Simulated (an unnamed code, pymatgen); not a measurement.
# AgPb2, a series: strain component xx

```cif
data_sample
_cell_length_a 3.36662
_cell_length_b 3.36662
_cell_length_c 13.32847
_cell_angle_alpha 90.0000
_cell_angle_beta 90.0000
_cell_angle_gamma 90.0000
_space_group_name_H-M_alt 'I4/mmm'
_space_group_IT_number 139
loop_
_space_group_symop_operation_xyz
  'x,y,z'
  '-x,-y,-z'
  '-y,x,z'
  'y,-x,-z'
  '-x,-y,z'
  'x,y,-z'
  'y,-x,z'
  '-y,x,-z'
  'x,-y,-z'
  '-x,y,z'
  '-y,-x,-z'
  'y,x,z'
  '-x,y,-z'
  'x,-y,z'
  'y,x,-z'
  '-y,-x,z'
  'x+1/2,y+1/2,z+1/2'
  '-x+1/2,-y+1/2,-z+1/2'
  '-y+1/2,x+1/2,z+1/2'
  'y+1/2,-x+1/2,-z+1/2'
  '-x+1/2,-y+1/2,z+1/2'
  'x+1/2,y+1/2,-z+1/2'
  'y+1/2,-x+1/2,z+1/2'
  '-y+1/2,x+1/2,-z+1/2'
  'x+1/2,-y+1/2,-z+1/2'
  '-x+1/2,y+1/2,z+1/2'
  '-y+1/2,-x+1/2,-z+1/2'
  'y+1/2,x+1/2,z+1/2'
  '-x+1/2,y+1/2,-z+1/2'
  'x+1/2,-y+1/2,z+1/2'
  'y+1/2,x+1/2,-z+1/2'
  '-y+1/2,-x+1/2,z+1/2'
loop_
_atom_site_label
_atom_site_type_symbol
_atom_site_fract_x
_atom_site_fract_y
_atom_site_fract_z
_atom_site_occupancy
  Pb1 Pb 0.500000 0.500000 0.14621 1
  Ag1 Ag 0.000000 0.000000 0.000000 1
```

A made-up structure: cell and coordinates come from a PBEsol relaxation of a made-up starting structure.

Simulated with pymatgen: kinematic powder X-ray diffraction, neutral independent atoms without anomalous dispersion, Lorentz-polarisation factor of an unpolarised beam without monochromator; isotropic B of 0.26 Å² (Pb) and 0.38 Å² (Ag).

Radiation: Co Kα (mean) X-rays, λ = 1.79026 Å; lines of intensity 0.1 or more. The frame has x along a, y in the ab plane and z along c*. The series: strain component xx, fractional coordinates held.

Lines within 0.002° are merged and each list is scaled to its strongest, cut at its first lines and, in the strained lists, at 1. Unstrained pattern:

```csv
2θ (°),d (Å),I,hkl
31.166,3.3321,10.5,004
31.833,3.2641,12.6,101
38.975,2.6833,100.0,103
44.174,2.3806,39.9,110
47.526,2.2214,9.8,006
50.721,2.0899,5.0,105
55.048,1.9370,9.3,114
64.250,1.6833,13.3,200
64.997,1.6661,2.2,008
65.380,1.6574,8.5,107
66.891,1.6241,14.2,116
73.135,1.5025,4.3,204
73.499,1.4961,2.8,211
77.768,1.4259,27.7,213
81.958,1.3650,4.8,118
82.650,1.3556,3.7,109
83.702,1.3416,7.9,206
84.380,1.3328,1.1,0 0 10
86.127,1.3109,2.1,215
97.534,1.1903,5.1,220
98.215,1.1841,3.5,208
98.567,1.1810,7.2,217
```

Strain +0.003: cell a = 3.3767 Å, b = 3.3666 Å, c = 13.3285 Å, α = 90.00°, β = 90.00°, γ = 90.00°; space group Immm.

| 2θ (°) | I | hkl |
| --- | --- | --- |
| 31.166 | 20.8 | 004 |
| 31.741 | 12.7 | 101 |
| 31.833 | 12.6 | 011 |
| 38.898 | 100.0 | 103 |
| 38.975 | 99.5 | 013 |
| 44.105 | 79.7 | 110 |
| 47.526 | 19.5 | 006 |
| 50.659 | 5.0 | 105 |
| 50.721 | 5.0 | 015 |
| 54.989 | 18.6 | 114 |
| 64.035 | 13.4 | 200 |
| 64.250 | 13.2 | 020 |
| 64.997 | 4.5 | 008 |
| 65.327 | 8.5 | 107 |
| 65.380 | 8.4 | 017 |
| 66.839 | 28.3 | 116 |
| 72.933 | 4.3 | 204 |
| 73.135 | 4.2 | 024 |
| 73.297 | 2.8 | 211 |
| 73.448 | 2.8 | 121 |
| 77.570 | 27.7 | 213 |
| 77.718 | 27.6 | 123 |
| 81.909 | 9.4 | 118 |
| 82.601 | 3.7 | 109 |
| 82.650 | 3.7 | 019 |
| 83.507 | 7.9 | 206 |

Strain +0.015: cell a = 3.4171 Å, b = 3.3666 Å, c = 13.3285 Å, α = 90.00°, β = 90.00°, γ = 90.00°; space group Immm.

```csv
2θ (°),I,hkl
31.166,20.4,004
31.379,12.7,101
31.833,12.3,011
38.595,100.0,103
38.975,97.4,013
43.832,79.4,110
47.526,19.1,006
50.414,5.0,105
50.721,4.9,015
54.757,18.5,114
63.190,13.6,200
64.250,12.9,020
64.997,4.4,008
65.118,8.3,107
65.380,8.3,017
66.633,28.0,116
72.139,4.3,204
72.505,2.9,211
73.135,4.2,024
73.251,2.8,121
76.793,27.8,213
77.525,27.2,123
81.718,9.3,118
82.410,3.6,109
82.650,3.6,019
82.745,7.8,206
```

At strain +0.015, 103 at 38.975° splits into 38.595° (103) and 38.975° (013); 110 at 44.174° moves to 43.832°; 213 at 77.768° splits into 76.793° (213) and 77.525° (123); 116 at 66.891° moves to 66.633°. The symmetry falls from I4/mmm to Immm. A line shifts by Δ(2θ) = −2 tan θ Δd/d, more at high angle for equal Δd/d.

Q: Which strain, of the same component and sign, gives the pattern below?

```
2θ (°)      I
31.166   20.6
31.589   12.7
31.833   12.4
38.770  100.0
38.975   98.6
43.990   79.5
47.526   19.3
50.556    5.0
50.721    4.9
54.891   18.6
63.680   13.5
64.250   13.1
64.997    4.4
65.239    8.4
65.380    8.4
66.752   28.2
72.599    4.3
72.964    2.9
```

The line 200 stands at 64.035° for +0.003 and 63.190° for +0.015. Here it is at 63.680°, which interpolates to +0.0080. Strain +0.008; cell a = 3.3936 Å, b = 3.3666 Å, c = 13.3285 Å, α = 90.00°, β = 90.00°, γ = 90.00°.

Wall times in the study that this comes from, which may hold more runs than are used here (AgPb2), all on 4 threads of Arm Neoverse V1, shared host:

| program | run | level | atoms | k-mesh | cutoff | runs | wall time |
| --- | --- | --- | --- | --- | --- | --- | --- |
| pymatgen | X-ray powder pattern | – | – | – | – | 4 | 1.5 s each |
| unnamed code | cell relaxation | PBEsol | 3 | 11×11×11 | 420 eV | 1 | 25 s |

[Logs are printed without paths, hosts, clocks, repeated set-up lines and the standing remarks that a program may print on its own settings, such as how far it seeks lower states.]

[A formula made up here can match a known compound.]
